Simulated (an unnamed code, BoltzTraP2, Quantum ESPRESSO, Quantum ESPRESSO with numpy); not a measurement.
# HfO2 (invented, started as CdI2): band edges in two programs, part 3 of 4

Aim: do two plane-wave programs agree on the gap, masses and deformation potentials of HfO2 (invented, started as CdI2)?

Quantum ESPRESSO 7.5 and the unnamed code; DFT PBEsol, scalar-relativistic, plane waves, PseudoDojo norm-conserving pseudopotentials.

So far, gap on the ground-state mesh (eV): step 2 (ground state, Quantum ESPRESSO) 4.88. Also hole density-of-states mass at 300 K (m_e): step 5 (transport from the interpolated bands, Quantum ESPRESSO) 10.2.

### 6. Deformation potentials, Quantum ESPRESSO

Levels of different cells share no zero. Differences between bands need none; single edges are taken against the potential at the nuclei and a deep semicore band.

This step gave:

```yaml
modulus_for_uniform_scaling_voigt: 95 GPa
conduction_volume_potential: 4.357 eV, from the deepest semicore band
valence_volume_potential: 3.877 eV, from the deepest semicore band
bulk_modulus: 4.3 GPa
volume_deformation_potential_of_the_gap: 0.479 eV, dE_gap/dlnV
```

Central differences at +-0.01; hydro per unit volume strain; mean over a degenerate set; potential at the nuclei: smooth potential under a Gaussian of 0.2 Å, mean over atoms; neither reference gives absolute potentials. Deformation, by row:

| strain | band | point | kx (Å⁻¹) | ky (Å⁻¹) | kz (Å⁻¹) | dE/d(strain), from the electrostatic potential at the nuclei (eV) | the same from the deepest semicore band (eV) | lowest branch less the mean (eV) | highest branch less the mean (eV) |
| --- | --- | --- | --- | --- | --- | --- | --- | --- | --- |
| hydro | conduction | M | -0.98 | 0.566 | 0 | 2.081 | 4.357 | - | - |
| hydro | conduction | K | -1.306 | 0 | 0 | -3.129 | -0.854 | - | - |
| hydro | valence | Γ-K 0.43 | -0.567 | 0 | 0 | 1.602 | 3.877 | - | - |
| zz | conduction | M | -0.98 | 0.566 | 0 | 1.037 | 1.061 | - | - |
| zz | conduction | K | -1.306 | 0 | 0 | 1.893 | 1.917 | - | - |
| zz | valence | Γ-K 0.43 | -0.567 | 0 | 0 | -0.403 | -0.379 | - | - |

One per cent more volume, by uniform scaling, moves the gap of 4.82 eV by +5 meV.

### 7. Zone-centre phonons and dielectric response, Quantum ESPRESSO

The response to fields and displacements at Γ gives ε∞, the Born charges and the optical modes.

This step: DFT PBEsol, scalar-relativistic, plane waves, PseudoDojo norm-conserving pseudopotentials (Quantum ESPRESSO 7.5).

Contents of ph.in:

```
phonons
 &inputph
    prefix='x',
    outdir='./tmp',
    fildyn='g.dyn',
    tr2_ph=1.0d-16,
    epsil=.true.,
 /
0.000000000 0.000000000 0.000000000
```

Contents of scf.in:

```
 &control
    calculation='scf',
    prefix='x',
    outdir='./tmp',
    pseudo_dir='./pseudo',
    tprnfor=.true.,
    tstress=.true.,
 /
 &system
    ibrav=0,
    nat=3,
    ntyp=2,
    ecutwfc=84.0,
    occupations='fixed',
    nbnd=14,
 /
 &electrons
    conv_thr=1.0d-12,
    mixing_beta=0.7,
    electron_maxstep=100,
 /
ATOMIC_SPECIES
 Hf    178.4900  Hf.upf
 O      15.9990  O.upf
CELL_PARAMETERS angstrom
     3.206858573    0.000000000    0.000000000
    -1.603429287    2.777220991    0.000000000
     0.000000000    0.000000000    5.057437858
ATOMIC_POSITIONS crystal
 Hf     0.000000000   0.000000000   0.000000000
 O      0.333333333   0.666666667   0.189379221
 O      0.666666667   0.333333333   0.810620779
K_POINTS automatic
 9 9 4 0 0 0
```

Command:

```sh
$ OMP_NUM_THREADS=1 mpirun -n 4 ph.x -nk 4 -in ph.in > ph.out
```

The program printed:

```text
[banner, memory and clock lines left out]
Program PHONON v.7.5

     ./tmp/x.save/

     IMPORTANT: XC functional enforced from input :
     Exchange-correlation= PBESOL
                           (   1   4  10   8   0   0   0)
     Any further DFT definition will be discarded
     Please, verify this is what you really want

     G-vector sticks info

     Reading collected, re-writing distributed wavefunctions in ./tmp/

     Number and degeneracy of irreps per q-point
       N         xq(1)         xq(2)         xq(3)   N irreps
       1   0.000000000   0.000000000   0.000000000       6
        1   2   1   1   2   2

     Calculation of q =    0.0000000   0.0000000   0.0000000

     phonons

     bravais-lattice index     =            0
     lattice parameter (alat)  =       6.0601  a.u.
     unit-cell volume          =     303.9607 (a.u.)^3
     number of atoms/cell      =            3
     number of atomic types    =            2
     kinetic-energy cut-off    =      84.0000  Ry
     charge density cut-off    =     336.0000  Ry
     convergence threshold     =      1.0E-16
     beta                      =       0.7000
     number of iterations used =            4
     Exchange-correlation= PBESOL
                           (   1   4  10   8   0   0   0)

     celldm(1)=    6.06008  celldm(2)=    0.00000  celldm(3)=    0.00000
     celldm(4)=    0.00000  celldm(5)=    0.00000  celldm(6)=    0.00000

     crystal axes: (cart. coord. in units of alat)
               a(1) = (  1.0000  0.0000  0.0000 )
               a(2) = ( -0.5000  0.8660  0.0000 )
               a(3) = (  0.0000  0.0000  1.5771 )

     reciprocal axes: (cart. coord. in units 2 pi/alat)
               b(1) = (  1.0000  0.5774 -0.0000 )
               b(2) = (  0.0000  1.1547  0.0000 )
               b(3) = (  0.0000 -0.0000  0.6341 )

     Atoms inside the unit cell:

     Cartesian axes

     site n.  atom      mass           positions (alat units)
        1  Hf    178.4900   tau(    1) = (    0.00000    0.00000    0.00000  )
        2  O      15.9990   tau(    2) = (   -0.00000    0.57735    0.29866  )
        3  O      15.9990   tau(    3) = (    0.50000    0.28868    1.27841  )

     Computing dynamical matrix for
                    q = (   0.0000000   0.0000000   0.0000000 )

     13 Sym.Ops. (with q -> -q+G )

     G cutoff =  312.5625  (  31645 G-vectors)     FFT grid: ( 36, 36, 60)
     number of k points=    43
                       cart. coord. in units 2pi/alat
        k(    1) = (   0.0000000   0.0000000   0.0000000), wk =   0.0061728
        k(    2) = (   0.0000000   0.0000000   0.1585219), wk =   0.0123457
        k(    3) = (   0.0000000   0.0000000  -0.3170438), wk =   0.0061728
        k(    4) = (   0.0000000   0.1283001   0.0000000), wk =   0.0370370
        k(    5) = (   0.0000000   0.1283001   0.1585219), wk =   0.0370370
        k(    6) = (   0.0000000   0.1283001  -0.3170438), wk =   0.0370370
        k(    7) = (   0.0000000   0.2566001   0.0000000), wk =   0.0370370
        k(    8) = (   0.0000000   0.2566001   0.1585219), wk =   0.0370370
        k(    9) = (   0.0000000   0.2566001  -0.3170438), wk =   0.0370370
        k(   10) = (   0.0000000   0.3849002   0.0000000), wk =   0.0370370
        k(   11) = (   0.0000000   0.3849002   0.1585219), wk =   0.0370370
        k(   12) = (   0.0000000   0.3849002  -0.3170438), wk =   0.0370370
        k(   13) = (   0.0000000   0.5132002   0.0000000), wk =   0.0370370
        k(   14) = (   0.0000000   0.5132002   0.1585219), wk =   0.0370370
        k(   15) = (   0.0000000   0.5132002  -0.3170438), wk =   0.0370370
        k(   16) = (   0.1111111   0.1924501   0.0000000), wk =   0.0370370
[...]
k(   36) = (   0.3333333   0.5773503  -0.3170438), wk =   0.0123457
        k(   37) = (   0.0000000   0.1283001  -0.1585219), wk =   0.0370370
        k(   38) = (   0.0000000   0.2566001  -0.1585219), wk =   0.0370370
        k(   39) = (   0.0000000   0.3849002  -0.1585219), wk =   0.0370370
        k(   40) = (   0.0000000   0.5132002  -0.1585219), wk =   0.0370370
        k(   41) = (  -0.1111111   0.3207501  -0.1585219), wk =   0.0740741
        k(   42) = (  -0.1111111   0.4490502  -0.1585219), wk =   0.0740741
        k(   43) = (  -0.2222222   0.5132002  -0.1585219), wk =   0.0740741

     PseudoPot. # 1 for Hf read from file:
     ./pseudo/Hf.upf
     Pseudo is Norm-conserving + core correction, Zval = 12.0
     Using radial grid of 1656 points,  8 beta functions with:
                l(1) =   0
                l(2) =   0
                l(3) =   1
                l(4) =   1
                l(5) =   2
                l(6) =   2
                l(7) =   3
                l(8) =   3

     PseudoPot. # 2 for O  read from file:
     ./pseudo/O.upf
     Pseudo is Norm-conserving + core correction, Zval =  6.0
     Using radial grid of  936 points,  5 beta functions with:
                l(1) =   0
                l(2) =   0
                l(3) =   1
                l(4) =   1
                l(5) =   2

     Mode symmetry, D_3d (-3m)  point group:

     Electric field:
     Dielectric constant
     Born effective charges as d Force / d E

     Atomic displacements:
     There are    6 irreducible representations

     Representation     1      1 modes -  To be done

     Representation     2      2 modes -  To be done

     Representation     3      1 modes -  To be done

     Representation     4      1 modes -  To be done

     Representation     5      2 modes -  To be done

     Representation     6      2 modes -  To be done

     Alpha used in Ewald sum =   2.8000

     Electric Fields Calculation

      thresh= 1.000E-02 alpha_mix =  0.700 |ddv_scf|^2 =  1.410E-06

      thresh= 1.187E-04 alpha_mix =  0.700 |ddv_scf|^2 =  3.050E-06

      thresh= 1.746E-04 alpha_mix =  0.700 |ddv_scf|^2 =  7.515E-08

      thresh= 2.741E-05 alpha_mix =  0.700 |ddv_scf|^2 =  7.287E-09

      thresh= 8.537E-06 alpha_mix =  0.700 |ddv_scf|^2 =  5.489E-11

      thresh= 7.409E-07 alpha_mix =  0.700 |ddv_scf|^2 =  6.152E-13

      thresh= 7.844E-08 alpha_mix =  0.700 |ddv_scf|^2 =  6.220E-15

      thresh= 7.887E-09 alpha_mix =  0.700 |ddv_scf|^2 =  1.300E-15

      thresh= 3.606E-09 alpha_mix =  0.700 |ddv_scf|^2 =  7.295E-17

     End of electric fields calculation

          Dielectric constant in cartesian axis

          (       4.373791338       0.000000001      -0.000000000 )
          (       0.000000001       4.373791337      -0.000000000 )
          (      -0.000000000      -0.000000000       2.362911274 )

          Effective charges (d Force / dE) in cartesian axis without acoustic sum rule applied (asr)

           atom    1  Hf    Mean Z*:        4.77571
      Ex  (        6.07750       -0.00000        0.00000 )
      Ey  (       -0.00000        6.07750        0.00000 )
      Ez  (        0.00000       -0.00000        2.17214 )
           atom    2  O     Mean Z*:       -2.38766
      Ex  (       -3.03860       -0.00000        0.00000 )
      Ey  (       -0.00000       -3.03860        0.00000 )
      Ez  (        0.00000       -0.00000       -1.08577 )
           atom    3  O     Mean Z*:       -2.38766
      Ex  (       -3.03860       -0.00000        0.00000 )
      Ey  (       -0.00000       -3.03860        0.00000 )
      Ez  (        0.00000        0.00000       -1.08577 )

          Effective charges Sum: Mean:        0.00040
              0.00030       -0.00000        0.00000
             -0.00000        0.00030        0.00000
              0.00000        0.00000        0.00060

          Effective charges (d Force / dE) in cartesian axis with asr applied:
           atom    1  Hf    Mean Z*:        4.77558
      E*x (        6.07740        0.00000       -0.00000 )
      E*y (        0.00000        6.07740       -0.00000 )
      E*z (       -0.00000       -0.00000        2.17194 )
           atom    2  O     Mean Z*:       -2.38779
      E*x (       -3.03870       -0.00000       -0.00000 )
      E*y (       -0.00000       -3.03870        0.00000 )
      E*z (        0.00000       -0.00000       -1.08597 )
           atom    3  O     Mean Z*:       -2.38779
      E*x (       -3.03870       -0.00000        0.00000 )
      E*y (       -0.00000       -3.03870        0.00000 )
      E*z (        0.00000        0.00000       -1.08597 )

     Representation #   1 mode #   1

     Self-consistent Calculation

      thresh= 1.000E-02 alpha_mix =  0.700 |ddv_scf|^2 =  2.493E-05

      thresh= 4.993E-04 alpha_mix =  0.700 |ddv_scf|^2 =  8.242E-06

      thresh= 2.871E-04 alpha_mix =  0.700 |ddv_scf|^2 =  7.422E-07

      thresh= 8.615E-05 alpha_mix =  0.700 |ddv_scf|^2 =  2.333E-09

      thresh= 4.831E-06 alpha_mix =  0.700 |ddv_scf|^2 =  1.208E-10

      thresh= 1.099E-06 alpha_mix =  0.700 |ddv_scf|^2 =  6.467E-13

      thresh= 8.041E-08 alpha_mix =  0.700 |ddv_scf|^2 =  3.632E-14

[...]
End of self-consistent calculation

     Convergence has been achieved

     Representation #   2 modes #   2   3

     Self-consistent Calculation

[...]
End of self-consistent calculation

     Convergence has been achieved

     Representation #   3 mode #   4

     Self-consistent Calculation

[...]
End of self-consistent calculation

     Convergence has been achieved

     Representation #   4 mode #   5

     Self-consistent Calculation

[...]
End of self-consistent calculation

     Convergence has been achieved

     Representation #   5 modes #   6   7

     Self-consistent Calculation

[...]
thresh= 2.754E-09 alpha_mix =  0.700 |ddv_scf|^2 =  7.536E-17

     End of self-consistent calculation

     Convergence has been achieved

     Representation #   6 modes #   8   9

     Self-consistent Calculation

      thresh= 1.000E-02 alpha_mix =  0.700 |ddv_scf|^2 =  1.102E-06

      thresh= 1.050E-04 alpha_mix =  0.700 |ddv_scf|^2 =  4.861E-08

      thresh= 2.205E-05 alpha_mix =  0.700 |ddv_scf|^2 =  5.299E-10

      thresh= 2.302E-06 alpha_mix =  0.700 |ddv_scf|^2 =  2.866E-12

      thresh= 1.693E-07 alpha_mix =  0.700 |ddv_scf|^2 =  1.004E-13

      thresh= 3.169E-08 alpha_mix =  0.700 |ddv_scf|^2 =  6.892E-16

      thresh= 2.625E-09 alpha_mix =  0.700 |ddv_scf|^2 =  3.178E-17

     End of self-consistent calculation

     Convergence has been achieved

     Number of q in the star =    1
     List of q in the star:
          1   0.000000000   0.000000000   0.000000000

          Dielectric constant in cartesian axis

          (       4.373791338       0.000000001      -0.000000000 )
          (       0.000000001       4.373791337      -0.000000000 )
          (      -0.000000000      -0.000000000       2.362911274 )

          Effective charges (d Force / dE) in cartesian axis without acoustic sum rule applied (asr)

           atom    1  Hf    Mean Z*:        4.77571
      Ex  (        6.07750       -0.00000        0.00000 )
      Ey  (       -0.00000        6.07750        0.00000 )
      Ez  (        0.00000       -0.00000        2.17214 )
           atom    2  O     Mean Z*:       -2.38766
      Ex  (       -3.03860       -0.00000        0.00000 )
      Ey  (       -0.00000       -3.03860        0.00000 )
      Ez  (        0.00000       -0.00000       -1.08577 )
           atom    3  O     Mean Z*:       -2.38766
      Ex  (       -3.03860       -0.00000        0.00000 )
      Ey  (       -0.00000       -3.03860        0.00000 )
      Ez  (        0.00000        0.00000       -1.08577 )

          Effective charges Sum: Mean:        0.00040
              0.00030       -0.00000        0.00000
             -0.00000        0.00030        0.00000
              0.00000        0.00000        0.00060

          Effective charges (d Force / dE) in cartesian axis with asr applied:
           atom    1  Hf    Mean Z*:        4.77558
      E*x (        6.07740        0.00000       -0.00000 )
      E*y (        0.00000        6.07740       -0.00000 )
      E*z (       -0.00000       -0.00000        2.17194 )
           atom    2  O     Mean Z*:       -2.38779
      E*x (       -3.03870       -0.00000       -0.00000 )
      E*y (       -0.00000       -3.03870        0.00000 )
      E*z (        0.00000       -0.00000       -1.08597 )
           atom    3  O     Mean Z*:       -2.38779
      E*x (       -3.03870       -0.00000        0.00000 )
      E*y (       -0.00000       -3.03870        0.00000 )
      E*z (        0.00000        0.00000       -1.08597 )

     Diagonalizing the dynamical matrix

     q = (    0.000000000   0.000000000   0.000000000 )

 **************************************************************************
     freq (    1) =      -0.224055 [THz] =      -7.473686 [cm-1]
     freq (    2) =      -0.149602 [THz] =      -4.990202 [cm-1]
     freq (    3) =      -0.149602 [THz] =      -4.990202 [cm-1]
     freq (    4) =       8.383943 [THz] =     279.658247 [cm-1]
     freq (    5) =       8.383943 [THz] =     279.658247 [cm-1]
     freq (    6) =      13.693125 [THz] =     456.753469 [cm-1]
     freq (    7) =      15.771876 [THz] =     526.093164 [cm-1]
     freq (    8) =      15.771876 [THz] =     526.093164 [cm-1]
     freq (    9) =      16.593068 [THz] =     553.485185 [cm-1]
 **************************************************************************

     Mode symmetry, D_3d (-3m)  point group:

     freq (   1-   1) =         -7.5  [cm-1]   --> A_2u L_2'       I
     freq (   2-   3) =         -5.0  [cm-1]   --> E_u  L_3'       I
     freq (   4-   5) =        279.7  [cm-1]   --> E_u  L_3'       I
     freq (   6-   6) =        456.8  [cm-1]   --> A_2u L_2'       I
     freq (   7-   8) =        526.1  [cm-1]   --> E_g  L_3        R
     freq (   9-   9) =        553.5  [cm-1]   --> A_1g L_1        R
```

ε∞:

```
4.37 0.00 0.00
0.00 4.37 0.00
0.00 0.00 2.36
```

Born charge (rows field, columns displacement), before the sum rule (e), principal values of the symmetric part by kind of site:

| atom | atoms with these values | low | middle | high | mean |
| --- | --- | --- | --- | --- | --- |
| Hf1 | 1 | 2.17 | 6.08 | 6.08 | 4.78 |
| O2 | 2 | -3.04 | -3.04 | -1.09 | -2.39 |

In full for Hf1:

```
6.08 0.00 0.00
0.00 6.08 0.00
0.00 0.00 2.17
```

Normalised displacements of the dynamical-matrix file; no sum rule. The modes at Γ (shares of kinetic energy by element, %) (negative means imaginary):

| mode | frequency (cm⁻¹) | symmetry | Hf % | O % |
| --- | --- | --- | --- | --- |
| 1 | -7.5 | A_2u L_2' I | 85 | 15 |
| 2 | -5.0 | E_u L_3' I | 85 | 15 |
| 3 | -5.0 | E_u L_3' I | 85 | 15 |
| 4 | 279.7 | E_u L_3' I | 15 | 85 |
| 5 | 279.7 | E_u L_3' I | 15 | 85 |
| 6 | 456.8 | A_2u L_2' I | 15 | 85 |
| 7 | 526.1 | E_g L_3 R | 0 | 100 |
| 8 | 526.1 | E_g L_3 R | 0 | 100 |
| 9 | 553.5 | A_1g L_1 R | 0 | 100 |

Displacements in mode 5 (279.7 cm⁻¹), the largest set to 1:
```
Hf1 -0.18 -0.08  0.00
O2   1.00  0.45  0.00
O3   1.00  0.45  0.00
```

Displacements in mode 8 (526.1 cm⁻¹), the largest set to 1:
```
Hf1  0.00  0.00  0.00
O2   1.00  0.45  0.00
O3  -1.00 -0.45  0.00
```

The principal values of the ε∞ are 2.36, 4.37 and 4.37. Mean Born charge (rows field, columns displacement), before the sum rule: Hf1 4.78, O2 -2.39 e.

### 8. Modes, infrared intensities and the static constant, Quantum ESPRESSO

The dynamical matrix is diagonalised with the sum rule, and the modes' dipoles give the ionic part of the static constant.

Contents of dynmat.in:

```
 &input
    fildyn='g.dyn',
    asr='simple',
    fileig='dynmat.eig',
    lperm=.true.,
 /
```

Command:

```sh
$ dynmat.x -in dynmat.in > dynmat.out
```

The program printed:

```text
[banner, memory and clock lines left out]
Program DYNMAT v.7.5

     Reading Dynamical Matrix from file g.dyn
     ...Force constants read
     ...epsilon and Z* read
     A direction for q was not specified:TO-LO splitting will be absent

     Polarizability (A^3 units)
     multiply by 0.525993 for Clausius-Mossotti correction
        12.092864    0.000000   -0.000000
         0.000000   12.092864   -0.000000
        -0.000000   -0.000000    4.885157

     IR activities are in (D/A)^2/amu units

# mode   [cm-1]    [THz]      IR
    1     -0.00   -0.0000    0.0000
    2     -0.00   -0.0000    0.0000
    3      0.00    0.0000    0.0000
    4    279.91    8.3915   31.4047
    5    279.91    8.3915   31.4047
    6    457.05   13.7020    4.0110
    7    526.25   15.7766    0.0000
    8    526.25   15.7766    0.0000
    9    553.77   16.6017    0.0000

Electronic dielectric permittivity tensor (relative, adimensional)
         4.373791    0.000000   -0.000000
         0.000000    4.373791   -0.000000
        -0.000000   -0.000000    2.362911

 ... with zone-center polar mode contributions
        23.353642    0.000000    0.000000
         0.000000   23.353642   -0.000000
         0.000000   -0.000000    3.272114

0    -0.000000   0.000000   )
 ( -0.707094   0.000000    -0.004288   0.000000     0.000000   0.000000   )
 (  0.707094   0.000000     0.004288   0.000000     0.000000   0.000000   )
     freq (    9) =      16.601661 [THz] =     553.771817 [cm-1]
 (  0.000000   0.000000    -0.000000   0.000000     0.000000   0.000000   )
 (  0.000000   0.000000    -0.000000   0.000000    -0.707107   0.000000   )
 ( -0.000000   0.000000     0.000000   0.000000     0.707107   0.000000   )
 **************************************************************************
```

Unit eigenvectors of the mass-weighted matrix after the sum rule; no LO-TO term. The modes at Γ (shares of kinetic energy by element, %):

| mode | frequency (cm⁻¹) | symmetry | Hf % | O % |
| --- | --- | --- | --- | --- |
| 1 | 0.0 | A_2u L_2' I | 85 | 15 |
| 2 | 0.0 | E_u L_3' I | 85 | 15 |
| 3 | 0.0 | E_u L_3' I | 85 | 15 |
| 4 | 279.9 | E_u L_3' I | 15 | 85 |
| 5 | 279.9 | E_u L_3' I | 15 | 85 |
| 6 | 457.0 | A_2u L_2' I | 15 | 85 |
| 7 | 526.2 | E_g L_3 R | 0 | 100 |
| 8 | 526.2 | E_g L_3 R | 0 | 100 |
| 9 | 553.8 | A_1g L_1 R | 0 | 100 |

Each mode apart, no LO-TO term. Lines of the infrared spectrum (strongest = 100):

| position (cm⁻¹) | lines merged | label | IR intensity, relative |
| --- | --- | --- | --- |
| 280 | 2 | E_u L_3' I | 100 |
| 457 | 1 | A_2u L_2' I | 6.4 |
| 526 | 2 | E_g L_3 R | 0.0 |
| 554 | 1 | A_1g L_1 R | 0.0 |

ε₀ (ions relaxed, fixed cell):

```
23.35  0.00  0.00
 0.00 23.35  0.00
 0.00  0.00  3.27
```

The highest mode in this list at Γ, 553.8 cm⁻¹, is mostly motion of O (100 % of the kinetic energy). The infrared spectrum is led by the line at 280 cm⁻¹ (E_u L_3' I), followed by 457 (A_2u L_2' I).

[end of part 3 of 4]

[Launcher and loader lines and one remark on files are left out of these logs.]

[Logs are printed without paths, hosts, clocks, repeated set-up lines and the standing remarks that a program may print on its own settings, such as how far it seeks lower states.]

[Hosts, paths, dates, database ids (printed as entryN), source tags and the programs' standing remarks are cut or masked in the printed files.]
